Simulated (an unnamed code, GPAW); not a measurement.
# LiTaO2 (model structure): optical spectrum from first principles

Aim: the dielectric function of LiTaO2 (model structure), and the optical constants that follow from it. The cell was made here by substitution or stacking, whether or not such a phase is known. It was built so: All V replaced by Ta in the R-3m structure of LiVO2. The cell is first relaxed with the unnamed code.

Main program and level: GPAW 26.7.0; DFT, LDA, plane-wave PAW (GPAW data sets), scalar-relativistic, RPA, optical limit.

### Step 1. Set-up

The structure is trigonal, space group R-3m (No. 166). The conventional cell has a = 2.942 Å, b = 2.942 Å, c = 15.321 Å, α = 90.00°, β = 90.00°, γ = 120.00°. Nearest to Ta lie 6 O at 2.05 Å. O has 3 Ta at 2.05 Å and 3 Li at 2.20 Å nearest. Nearest to Li lie 6 O at 2.20 Å. All V replaced by Ta in the R-3m structure of LiVO2. Farther neighbours and most contacts between anions are not listed.

### Step 2. Relaxation

Spectra hang on bond lengths, so the cell is first brought to its minimum.

This step: DFT, LDA, plane-wave PAW, default files, scalar-relativistic, relaxation (unnamed code).

input.yaml

```yaml
crystal:
  lattice:
    - [1.4712053114, 0.8494007809, 5.1068984803]
    - [-1.4712053114, 0.8494007809, 5.1068984803]
    - [0.0, -1.6988015668, 5.1068984794]
  atoms:
    - { symbol: Ta, position: [0.5, 0.5, 0.5] }
    - { symbol: O, position: [0.7582, 0.7582, 0.7582] }
    - { symbol: O, position: [0.2418, 0.2418, 0.2418] }
    - { symbol: Li, position: [0.0, 0.0, 0.0] }
kpoints:
  mp_grid: { grid: [9, 9, 9] }
scf:
  occupations: { method: fermi_dirac, width: 0.05 }
hamiltonian:
  xc: lda
output:
  forces: true
  stress: true
relax:
  f_tol: 0.02
  max_steps: 50
  cell: {}
```

Run with:

```sh
dft run input.yaml --threads 1 --pin off --max-ram 4096MiB --backend cpu --events-out ev --progress --plain --runs-dir out
```

Numbers of over 12 decimals in the logs are rounded to 6 here.

Log:

```text
basis.fft_grid_basis auto: the FFT boxes are laid along the combinations [[1, 0, -1], [0, 1, -1], [0, 0, 1]] of the cell's own vectors, 2.942, 2.942 and 5.382 Å long. The dense box has 20×20×36 points. Along the cell's own vectors, as sized, it would have 36×36×36, 3.24 times as many. Of the 12 symmetry operations that the crystal satisfies within crystal.symmetry.tolerance (time reversal apart; of a slab, those that [...]
Engine: dft, x86_64-unknown-linux-gnu
Pseudopotentials: kind: paw
Pseudopotential: Ta, paw, valence charge 13, recommended cutoff 420 eV (normal), Ta.paw
Pseudopotential: O, paw, valence charge 6, recommended cutoff 420 eV (normal), O.paw
Pseudopotential: Li, paw, valence charge 3, recommended cutoff 420 eV (normal), Li.paw
Functional definition: SPW92
  exchange = slater_x
  correlation = pw_c
Crystal: 4 atoms, lattice volume = 38.291 Å³
Basis set: ecut = 420 eV, 737 PW (Γ), FFT grids on a1−a3, a2−a3, a3
Bands: 18, of which v1, the nominal top of the filled ones, is band 14 counted from 1 (13 counted from 0)
Symmetry: 12 space group operations
Space group: R-3m (ITA 166), of the structure as read, at distance tolerance 3.4e-5 Å
k-points: 85 of 729
Non-local potential: Ta, projectors of the file, l = 0: 3, l = 1: 2, l = 2: 2, l = 3: 1
Non-local potential: O, projectors of the file, l = 0: 2, l = 1: 2, l = 2: 1
Non-local potential: Li, projectors of the file, l = 0: 3, l = 1: 2, l = 2: 1
PAW form: soft (Blöchl's): semilocal exchange-correlation on the pseudo side does not see the compensation charge
PAW frozen core: Ta, regenerated for the run's functional, and the local potential with it (the file was generated under x = pbe(κ = 0.804, μ = 0.219515), c = pbe(β = 0.066725))
PAW frozen core: O, regenerated for the run's functional, and the local potential with it (the file was generated under x = pbe(κ = 0.804, μ = 0.219515), c = pbe(β = 0.066725))
PAW one-centre angular grid: Ta, 590 points (default); XC on 64 Gauss nodes
PAW one-centre angular grid: O, 110 points (default); XC on 64 Gauss nodes
PAW one-centre angular grid: Li, 110 points (default); XC on 64 Gauss nodes
Initial density: superposition of atomic densities (neutral atoms: chi_scale 0, normalization atom), corrected by the library's trained network
Initial wavefunctions: pseudopotential atomic-orbital guess
Functional: x = slater, c = lda
SCF iter   1: F=—  HF=-10998.209433 eV  |F-HF|=—  |Δ(HF+E_count)|=         —  Δρ=1.38e-2  dr2=5.44e-2  ethr=1.77e-3  ⟨swp⟩=5.9  Hψ=7813  notcnv=0
preconditioner: auto → Kerker (q_TF=auto, 2.590 Å⁻¹)  [metal: Δε(μ)=0.007 eV  Ē_g=12.676 eV  σ=0.050 eV  W_gap=0.03  n_scr=10 (ndim 8)  ℏωp=25.5 eV  f_vac=0.000  D(μ)=0.90/eV (n_scr^D=2)]
SCF iter   2: F=—  HF=-10998.192373 eV  |F-HF|=—  |Δ(HF+E_count)|=   1.71e-2  Δρ=4.26e-3  dr2=2.90e-3  ethr=1.94e-4  ⟨swp⟩=2.5  Hψ=3259  notcnv=0
SCF iter   3: F=—  HF=-10998.191044 eV  |F-HF|=—  |Δ(HF+E_count)|=   1.33e-3  Δρ=1.88e-3  dr2=9.16e-4  ethr=1.04e-5  ⟨swp⟩=2.0  Hψ=1633  notcnv=0
SCF iter   4: F=—  HF=-10998.190794 eV  |F-HF|=—  |Δ(HF+E_count)|=   2.50e-4  Δρ=4.06e-4  dr2=1.23e-4  ethr=3.27e-6  ⟨swp⟩=2.3  Hψ=2263  notcnv=0
SCF iter   5: F=—  HF=-10998.190764 eV  |F-HF|=—  |Δ(HF+E_count)|=   2.99e-5  Δρ=1.06e-4  dr2=1.39e-5  ethr=4.39e-7  ⟨swp⟩=2.5  Hψ=2003  notcnv=0
SCF iter   6: F=—  HF=-10998.190761 eV  |F-HF|=—  |Δ(HF+E_count)|=   3.07e-6  Δρ=3.51e-5  dr2=8.37e-7  ethr=4.97e-8  ⟨swp⟩=2.0  Hψ=2077  notcnv=0
SCF iter   7: F=-10998.190760 eV  HF=-10998.190760 eV  |F-HF|=5.47e-9  |Δ(HF+E_count)|=   2.16e-7  Δρ=8.34e-6  dr2=2.51e-8  ethr=3.57e-10  ⟨swp⟩=5.0  Hψ=5651  notcnv=0
SCF 1 converged in 7 iterations: F = -10998.190760 eV  dr2 = 2.51e-8
  greatest PAW one-centre occupation: 1.000 electrons in one spin orbital (limit 2), on the Ta atom at site 0 (counted from 0), in its partial waves of l = 0
relax step   1: F+E_penalty+E_count = -10998.19076048 eV  Δ(F+E_penalty+E_count) = +0.000e0 eV  max|allowed force component| = 3.484e0 eV/Å  Δτ_max = 0.0000 Å  P = +13.080 GPa  Ω = 38.291 Å³  (7 SCF iters, dr2 threshold 1.00e-7 eV, accepted)
Crystal: 4 atoms, lattice volume = 37.690 Å³
Basis set: ecut = 420 eV, 749 PW (Γ), FFT grids on a1−a3, a2−a3, a3
Initial density: handed on by an earlier stage of this run
Initial wavefunctions: those handed on with the density
iter 1 solved again at ethr=4.64e-4 eV; its pass at ethr=3.10e-3 eV (dr2=1.30e-1 eV) is discarded
SCF iter   1: F=—  HF=-10998.976374 eV  |F-HF|=—  |Δ(HF+E_count)|=         —  Δρ=2.24e-2  dr2=1.31e-1  ethr=4.64e-4  ⟨swp⟩=1.0  Hψ=10354  notcnv=0
preconditioner: auto → Kerker (q_TF=auto, 2.596 Å⁻¹)  [metal: Δε(μ)=0.012 eV  Ē_g=12.162 eV  σ=0.050 eV  W_gap=0.06  n_scr=10 (ndim 8)  ℏωp=25.7 eV  f_vac=0.000  D(μ)=1.07/eV (n_scr^D=2)]
SCF iter   2: F=—  HF=-10998.944649 eV  |F-HF|=—  |Δ(HF+E_count)|=   3.17e-2  Δρ=1.06e-2  dr2=3.17e-2  ethr=4.64e-4  ⟨swp⟩=2.0  Hψ=2396  notcnv=0
SCF iter   3: F=—  HF=-10998.935157 eV  |F-HF|=—  |Δ(HF+E_count)|=   9.49e-3  Δρ=4.33e-3  dr2=6.41e-3  ethr=1.13e-4  ⟨swp⟩=3.0  Hψ=2748  notcnv=0
SCF iter   4: F=—  HF=-10998.933103 eV  |F-HF|=—  |Δ(HF+E_count)|=   2.05e-3  Δρ=8.11e-4  dr2=1.92e-4  ethr=2.29e-5  ⟨swp⟩=2.3  Hψ=2312  notcnv=0
SCF iter   5: F=—  HF=-10998.933057 eV  |F-HF|=—  |Δ(HF+E_count)|=   4.57e-5  Δρ=1.42e-4  dr2=5.71e-6  ethr=6.84e-7  ⟨swp⟩=2.4  Hψ=2507  notcnv=0
SCF iter   6: F=-10998.933057 eV  HF=-10998.933057 eV  |F-HF|=1.26e-7  |Δ(HF+E_count)|=   1.84e-7  Δρ=2.82e-5  dr2=3.23e-7  ethr=1.43e-9  ⟨swp⟩=3.9  Hψ=6069  notcnv=0
SCF 2 converged in 6 iterations: F = -10998.933057 eV  dr2 = 3.23e-7
relax step   2: F+E_penalty+E_count = -10998.93305655 eV  Δ(F+E_penalty+E_count) = -7.423e-1 eV  max|allowed force component| = 6.917e-1 eV/Å  Δτ_max = 0.1432 Å  P = -3.423 GPa  Ω = 37.690 Å³  energy of the carried Pulay correction = +3.191e-3 eV  (6 SCF iters, dr2 threshold 4.00e-7 eV, accepted)
Crystal: 4 atoms, lattice volume = 34.857 Å³
Basis set: ecut = 420 eV, 709 PW (Γ), FFT grids on a1−a3, a2−a3, a3
iter 1 solved again at ethr=6.08e-4 eV; its pass at ethr=3.10e-3 eV (dr2=1.70e-1 eV) is discarded
SCF iter   1: F=—  HF=-10998.829799 eV  |F-HF|=—  |Δ(HF+E_count)|=         —  Δρ=1.81e-2  dr2=1.69e-1  ethr=6.08e-4  ⟨swp⟩=1.0  Hψ=10225  notcnv=0
preconditioner: auto → none  [metal: Δε(μ)=0.049 eV  Ē_g=11.951 eV  σ=0.050 eV  W_gap=0.24  n_scr=4 (ndim 8)  ℏωp=26.7 eV  f_vac=0.000  D(μ)=0.59/eV (n_scr^D=2)]
SCF iter   2: F=—  HF=-10998.792061 eV  |F-HF|=—  |Δ(HF+E_count)|=   3.77e-2  Δρ=6.10e-3  dr2=9.08e-3  ethr=6.02e-4  ⟨swp⟩=2.6  Hψ=2372  notcnv=0
SCF iter   3: F=—  HF=-10998.790377 eV  |F-HF|=—  |Δ(HF+E_count)|=   1.68e-3  Δρ=1.69e-3  dr2=4.10e-4  ethr=3.24e-5  ⟨swp⟩=2.3  Hψ=2428  notcnv=0
SCF iter   4: F=—  HF=-10998.790356 eV  |F-HF|=—  |Δ(HF+E_count)|=   2.15e-5  Δρ=5.14e-4  dr2=3.37e-5  ethr=1.46e-6  ⟨swp⟩=2.0  Hψ=2141  notcnv=0
SCF iter   5: F=—  HF=-10998.790356 eV  |F-HF|=—  |Δ(HF+E_count)|=   1.52e-7  Δρ=8.34e-5  dr2=7.15e-7  ethr=1.20e-7  ⟨swp⟩=2.0  Hψ=2165  notcnv=0
SCF iter   6: F=-10998.790356 eV  HF=-10998.790356 eV  |F-HF|=8.08e-10  |Δ(HF+E_count)|=   1.05e-7  Δρ=1.00e-5  dr2=9.10e-9  ethr=1.43e-9  ⟨swp⟩=4.0  Hψ=5312  notcnv=0
SCF 3 converged in 6 iterations: F = -10998.790356 eV  dr2 = 9.10e-9
  greatest PAW one-centre occupation: 1.000 electrons in one spin orbital (limit 2), on the Li atom at site 3 (counted from 0), in its partial waves of l = 0
relax step   3: F+E_penalty+E_count = -10998.79035571 eV  Δ(F+E_penalty+E_count) = +1.427e-1 eV  max|allowed force component| = 1.233e0 eV/Å  Δτ_max = 0.0895 Å  P = +5.722 GPa  Ω = 34.857 Å³  energy of the carried Pulay correction = +1.893e-2 eV  (6 SCF iters, dr2 threshold 4.00e-7 eV, rejected (line search))
[...]
relax step   4: F+E_penalty+E_count = -10998.99468745 eV  Δ(F+E_penalty+E_count) = -6.163e-2 eV  max|allowed force component| = 1.515e-1 eV/Å  Δτ_max = 0.0437 Å  P = -0.166 GPa  Ω = 36.379 Å³  energy of the carried Pulay correction = +1.033e-2 eV  (10 SCF iters, accepted)
[...]
relax step   5: F+E_penalty+E_count = -10998.99747535 eV  Δ(F+E_penalty+E_count) = -2.788e-3 eV  max|allowed force component| = 1.889e-2 eV/Å  Δτ_max = 0.0076 Å  P = +0.038 GPa  Ω = 36.215 Å³  energy of the carried Pulay correction = +1.124e-2 eV  (5 SCF iters, dr2 threshold 4.00e-7 eV, accepted)
[...]
relax step   6: F+E_penalty+E_count = -10998.99736521 eV  Δ(F+E_penalty+E_count) = +1.101e-4 eV  max|allowed force component| = 4.299e-4 eV/Å  Δτ_max = 0.0010 Å  P = -0.007 GPa  Ω = 36.239 Å³  energy of the carried Pulay correction = +1.110e-2 eV  (4 SCF iters, dr2 threshold 2.48e-8 eV, accepted)
[...]
relax step   7: F+E_penalty+E_count = -10998.99210408 eV  Δ(F+E_penalty+E_count) = +5.261e-3 eV  max|allowed force component| = 1.409e-3 eV/Å  Δτ_max = 0.0000 Å  P = -0.253 GPa  Ω = 36.239 Å³  stress off target by 4.82e-1 GPa  SCF on the basis re-selected at this cell (its energy is not comparable with the rows above)  (6 SCF iters)
[...]
relax step   8: F+E_penalty+E_count = -10998.99236928 eV  Δ(F+E_penalty+E_count) = -2.652e-4 eV  max|allowed force component| = 5.652e-3 eV/Å  Δτ_max = 0.0002 Å  P = -0.056 GPa  Ω = 36.215 Å³  energy of the carried Pulay correction = +1.313e-4 eV  (4 SCF iters, dr2 threshold 4.00e-7 eV, accepted)
[...]
relax step   9: F+E_penalty+E_count = -10998.99238938 eV  Δ(F+E_penalty+E_count) = -2.011e-5 eV  max|allowed force component| = 1.974e-4 eV/Å  Δτ_max = 0.0003 Å  P = +0.004 GPa  Ω = 36.212 Å³  energy of the carried Pulay correction = +1.481e-4 eV  (4 SCF iters, dr2 threshold 1.41e-8 eV, accepted)
iter 1 solved again at ethr=8.63e-8 eV; its pass at ethr=3.10e-3 eV (dr2=2.42e-5 eV) is discarded
SCF iter   1: F=—  HF=-10998.992267 eV  |F-HF|=—  |Δ(HF+E_count)|=         —  Δρ=1.66e-5  dr2=2.31e-8  ethr=8.63e-8  ⟨swp⟩=3.0  Hψ=11064  notcnv=0
SCF iter   2: F=—  HF=-10998.992266 eV  |F-HF|=—  |Δ(HF+E_count)|=   5.05e-7  Δρ=8.71e-6  dr2=9.32e-9  ethr=8.26e-11  ⟨swp⟩=3.0  Hψ=2972  notcnv=0
SCF iter   3: F=—  HF=-10998.992266 eV  |F-HF|=—  |Δ(HF+E_count)|=  9.64e-10  Δρ=3.82e-6  dr2=3.48e-9  ethr=3.33e-11  ⟨swp⟩=2.1  Hψ=2014  notcnv=0
SCF iter   4: F=—  HF=-10998.992266 eV  |F-HF|=—  |Δ(HF+E_count)|=  3.40e-10  Δρ=9.69e-7  dr2=7.82e-10  ethr=1.24e-11  ⟨swp⟩=1.9  Hψ=2009  notcnv=0
SCF iter   5: F=-10998.992266 eV  HF=-10998.992266 eV  |F-HF|=1.09e-11  |Δ(HF+E_count)|=  2.04e-10  Δρ=2.54e-7  dr2=1.97e-11  ethr=1.00e-12  ⟨swp⟩=3.5  Hψ=5994  notcnv=0
SCF 10 converged in 5 iterations: F = -10998.992266 eV  dr2 = 1.97e-11
relax step  10: F+E_penalty+E_count = -10998.99226611 eV  Δ(F+E_penalty+E_count) = +1.233e-4 eV  max|allowed force component| = 9.423e-5 eV/Å  Δτ_max = 0.0000 Å  P = -0.001 GPa  Ω = 36.212 Å³  stress off target by 1.52e-2 GPa  SCF on the basis re-selected at this cell (its energy is not comparable with the rows above)  (5 SCF iters)
basis re-selected at this cell: Δ(F+E_penalty+E_count) = +1.233e-4 eV, ΔP = -0.005 GPa vs the last step (what re-selecting the basis moved, of the pressure what is left beyond the Pulay correction that the steps carried, after the strain that the cell walked since its last selection, with what the two solves' SCF thresholds leave and, on support functions, any second-order correction that the steps lacked; it is no m [...]
SCF converged after 5 iterations
Free energy (F): -10998.992266 eV
Harris-Foulkes:  -10998.992266 eV  (|F-HF|=1.09e-11)
Internal energy: -10998.986290 eV  (E = F + TS)
E sigma→0 (E₀):  -10998.989278 eV
Entropy (-TS):   -0.005976 eV (-1.494 meV/atom)
Fermi energy:    14.451160 eV
--- Per-component energies (eV) ---
  E_band       = -182.720487
  E_kinetic    = 744.767269
  E_local      = -1397.216633  (includes V_loc(G=0)·N_el)
  E_nonlocal   = 88.281904
  E_hartree    = 497.201827
  E_xc         = -375.546371
  E_vxc        = -408.377013  (∫ρ·V_xc dr)
  E_paw        = -8462.854945  (= ΣΔE_a)
  E_vpaw       = -204.584865  (= ΣTr[D̂ρ^β])
  E_aug_tail   = 0.005324  (compensation charges beyond the density's cutoff)
  E_ewald      = -2094.077411
  E_core_change = 0.452746  (= ΣΔE_core)
  E_smearing   = -0.005976  (= −TS)
  E_closure    = 0.000000  (closes the sum)
  Σ components = -10998.992266   (vs F -10998.992266, Δ=0.00e0)
--- Forces (eV/Å), atoms counted from 1 ---
  atom   1  Ta     0.00000000     0.00000000     0.00000000
  atom   2  O      0.00000000     0.00000000    -0.00009423
  atom   3  O      0.00000000    -0.00000000     0.00009423
  atom   4  Li     0.00000000     0.00000000     0.00000000
  max |Σ_I F_I| component: 1.36e-20 eV/Å
--- Stress (GPa, compression-positive) ---
       -0.008410       0.000000      -0.000000
        0.000000      -0.008410      -0.000000
       -0.000000      -0.000000       0.015231
  P = ⅓ Tr σ = -0.0005 GPa (-0.005 kbar)
--- Relaxed structure (8 steps of the walk, 7 accepted, 2 SCFs on fresh bases) ---
  F+E_penalty+E_count = -10998.99226611 eV   max|allowed force component| = 9.423e-5 eV/Å   (the final SCF, on the basis selected at the relaxed cell)
  cell:  # Å, volume = 36.2120 Å³
    - [1.408219, 0.813035, 5.271343]
    - [-1.408219, 0.813035, 5.271343]
    - [0, -1.626071, 5.271343]
  atoms:
    - { symbol: Ta, position: [0.500000, 0.500000, 0.500000] }
    - { symbol: O, position: [0.745596, 0.745596, 0.745596] }
    - { symbol: O, position: [0.254404, 0.254404, 0.254404] }
    - { symbol: Li, position: [6.957296858919243e-19, 6.957296858919243e-19, 6.957296823929468e-19] }
```

Wall time 15 s (1 thread of Intel Xeon 6975P-C (Granite Rapids), shared host); peak memory 0.42 GiB.

The steps of the relaxation:

| step | energy less that of the first step (eV) | largest force component (eV/Å) | pressure (GPa) | volume (Å³) |
| --- | --- | --- | --- | --- |
| 1 | 0.0000 | 3.4840 | 13.08 | 38.29 |
| 2 | -0.7423 | 0.6917 | -3.42 | 37.69 |
| 3 | -0.5996 | 1.2334 | 5.72 | 34.86 |
| 4 | -0.8039 | 0.1515 | -0.17 | 36.38 |
| 5 | -0.8067 | 0.0189 | 0.04 | 36.21 |
| 6 | -0.8066 | 0.0004 | -0.01 | 36.24 |
| 7* | -0.8013 | 0.0014 | -0.25 | 36.24 |
| 8 | -0.8016 | 0.0057 | -0.06 | 36.22 |
| 9 | -0.8016 | 0.0002 | 0.00 | 36.21 |
| 10* | -0.8015 | 0.0001 | 0.00 | 36.21 |

Relaxation steps marked * repeat the geometry before them on a plane-wave basis chosen anew for their cell, so energy and pressure can jump there. Relaxation step 3 was tried and not accepted.

Forces are held to the 12 operations that the run works with; a distortion that breaks them can't arise in this run.

| conventional cell, symmetrised | before | after | change |
| --- | --- | --- | --- |
| a (Å) | 2.942 | 2.816 | -4.3 % |
| b (Å) | 2.942 | 2.816 | -4.3 % |
| c (Å) | 15.321 | 15.814 | +3.2 % |
| volume (Å³/atom) | 9.57 | 9.05 | -5.4 % |

The atoms that moved most (Å, as changes of fractional coordinates times the final cell):

| atom | dx | dy | dz | length |
| --- | --- | --- | --- | --- |
| O3 | 0.000 | 0.000 | 0.199 | 0.199 |
| O2 | 0.000 | 0.000 | -0.199 | 0.199 |

Final coordinates:

```xyz
4
Lattice="1.4082 0.8130 5.2713 -1.4082 0.8130 5.2713 0.0000 -1.6261 5.2713" Properties=species:S:1:pos:R:3 pbc="T T T"
Ta    0.0000    0.0000    7.9070
O     0.0000    0.0000   11.7909
O     0.0000    0.0000    4.0232
Li    0.0000    0.0000    0.0000
```

The relaxation ends with a largest force component of 9.4e-5 eV/Å and a pressure of 0.00 GPa.

(Continued in part 2 of 3.)

[Machine, clock and banner lines and Python warnings are left out of the logs.]

[Logs are printed without paths, hosts, clocks, repeated set-up lines and the standing remarks that a program may print on its own settings, such as how far it seeks lower states.]

[Hosts, paths, dates, database ids (printed as entryN), source tags and the programs' standing remarks are cut or masked in the printed files.]
